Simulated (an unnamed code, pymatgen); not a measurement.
## What does SrAl4Si2Rh look like in a diffractometer?

Space group P4/mmm (no. 123), a = 4.2100 Å, c = 8.2903 Å.

| site | atom | x | y | z |
| --- | --- | --- | --- | --- |
| 1a | Rh | 0 | 0 | 0 |
| 1b | Sr | 0 | 0 | 1/2 |
| 2h | Si | 1/2 | 1/2 | 0.6448 |
| 4i | Al | 1/2 | 0 | 0.8343 |

A made-up structure: cell and coordinates come from a r2SCAN relaxation of a made-up starting structure.

Q: Which lines appear with Mo Kα (mean) X-rays, λ = 0.71073 Å between 2° and 25°, and how strong are they (all lines; isotropic B of 0.28 Å² (Rh), 0.41 Å² (Sr), 0.55 Å² (Si) and 0.57 Å² (Al))?

```
2θ (°)   d (Å)      I  hkl
 4.914  8.2903    9.4  001
 9.684  4.2100   49.5  100
 9.836  4.1451   20.7  002
10.865  3.7537   12.7  101
13.712  2.9769   24.2  110
13.820  2.9537  100.0  102
14.574  2.8018   10.4  111
14.777  2.7634    0.7  003
16.902  2.4180   73.0  112
17.697  2.3102    1.3  103
19.438  2.1050   58.0  200
19.746  2.0726    1.8  004
20.061  2.0403    1.2  201
20.211  2.0253   25.1  113
21.759  1.8828   12.7  210
21.828  1.8769   10.9  202
22.035  1.8595   37.5  104
22.320  1.8360    3.4  211
23.929  1.7142   43.0  212
24.118  1.7009   19.6  114
24.505  1.6745    0.6  203
24.752  1.6581    0.7  005
```

The strongest lines are 102 at 13.82°, 112 at 16.90° and 200 at 19.44°. These are simulated lines (pymatgen; kinematic powder X-ray diffraction, neutral independent atoms without anomalous dispersion, Lorentz-polarisation factor of an unpolarised beam without monochromator).

Intensity goes as |F|² × multiplicity × Lorentz-polarisation factor, with F = Σ f exp(−B s²) × Σ exp 2πi(hx + ky + lz) over the elements, s = sin θ/λ (f in electrons):

| hkl | s (Å⁻¹) | Rh: f·T × phase sum | Sr: f·T × phase sum | Si: f·T × phase sum | Al: f·T × phase sum | abs F | m | LP | I |
| --- | --- | --- | --- | --- | --- | --- | --- | --- | --- |
| 102 | 0.169 | 37.28 × (1.00) | 30.98 × (1.00) | 10.16 × (0.49) | 9.53 × (0.00) | 73.3 | 8 | 135.2 | 100.0 |
| 111 | 0.178 | 36.72 × (1.00) | 30.53 × (-1.00) | 9.94 × (-1.23) | 9.35 × (-2.02) | 24.9 | 8 | 121.4 | 10.4 |
| 004 | 0.241 | 33.15 × (1.00) | 27.48 × (1.00) | 8.69 × (-1.76) | 8.27 × (-2.08) | 28.1 | 2 | 65.1 | 1.8 |

For 102, |F| is 58 % of what all atoms in phase would give; for 111 it is 20 %.

Give the powder pattern for neutrons of λ = 1 Å, 2θ from 1° to 40° (lines of intensity 1 or more; no thermal factor).

| 2θ (°) | d (Å) | I | hkl |
| --- | --- | --- | --- |
| 13.642 | 4.2100 | 6.8 | 100 |
| 13.856 | 4.1451 | 2.6 | 002 |
| 15.309 | 3.7537 | 8.0 | 101 |
| 19.338 | 2.9769 | 8.8 | 110 |
| 19.492 | 2.9537 | 70.8 | 102 |
| 20.560 | 2.8018 | 49.8 | 111 |
| 20.848 | 2.7634 | 3.7 | 003 |
| 23.868 | 2.4180 | 66.3 | 112 |
| 24.999 | 2.3102 | 15.0 | 103 |
| 27.481 | 2.1050 | 100.0 | 200 |
| 28.585 | 2.0253 | 62.2 | 113 |
| 30.801 | 1.8828 | 2.8 | 210 |
| 30.900 | 1.8769 | 2.2 | 202 |
| 31.197 | 1.8595 | 52.4 | 104 |
| 31.606 | 1.8360 | 3.9 | 211 |
| 33.917 | 1.7142 | 49.1 | 212 |
| 34.190 | 1.7009 | 17.8 | 114 |
| 34.746 | 1.6745 | 5.7 | 203 |
| 35.102 | 1.6581 | 1.2 | 005 |
| 37.488 | 1.5560 | 14.0 | 213 |
| 39.256 | 1.4885 | 51.6 | 220 |

The strongest lines are 200 at 27.48°, 102 at 19.49° and 112 at 23.87°. Calculated with pymatgen: kinematic powder neutron diffraction, constant wavelength, bound coherent scattering lengths of natural elements, Lorentz factor 1/(sin² θ cos θ), nuclear scattering alone.

Intensity goes as |F|² × multiplicity × Lorentz factor, with F = Σ b exp(−B s²) × Σ exp 2πi(hx + ky + lz) over the elements, s = sin θ/λ (b in fm):

| hkl | s (Å⁻¹) | Rh: b·T × phase sum | Sr: b·T × phase sum | Si: b·T × phase sum | Al: b·T × phase sum | abs F | m | L | I |
| --- | --- | --- | --- | --- | --- | --- | --- | --- | --- |
| 200 | 0.238 | 5.88 × (1.00) | 7.02 × (1.00) | 4.15 × (2.00) | 3.45 × (4.00) | 35.0 | 4 | 18.2 | 100.0 |
| 202 | 0.266 | 5.88 × (1.00) | 7.02 × (1.00) | 4.15 × (-0.49) | 3.45 × (-1.96) | 4.1 | 8 | 14.6 | 2.2 |
| 103 | 0.216 | 5.88 × (1.00) | 7.02 × (-1.00) | 4.15 × (-1.83) | 3.45 × (0.00) | 8.7 | 8 | 21.9 | 15.0 |

For 200, |F| is 100 % of what all atoms in phase would give; for 202 it is 12 %.

Scattering powers: Rh Z = 45, b = 5.88 fm, Sr Z = 38, b = 7.02 fm, Si Z = 14, b = 4.1491 fm and Al Z = 13, b = 3.449 fm.

Measured cost of the runs behind these results (SrAl4Si2Rh), all on 4 threads of Arm Neoverse V2, shared host:

| program | run | level | atoms | k-mesh | cutoff | wall time |
| --- | --- | --- | --- | --- | --- | --- |
| pymatgen | X-ray powder pattern | – | – | – | – | 1.1 s |
| pymatgen | neutron powder pattern | – | – | – | – | 1.6 s |
| unnamed code | cell relaxation | r2SCAN | 8 | 6×6×3 | 500 eV | 19 s |

[Logs are printed without paths, hosts, clocks, repeated set-up lines and the standing remarks that a program may print on its own settings, such as how far it seeks lower states.]

[A formula made up here can match a known compound.]
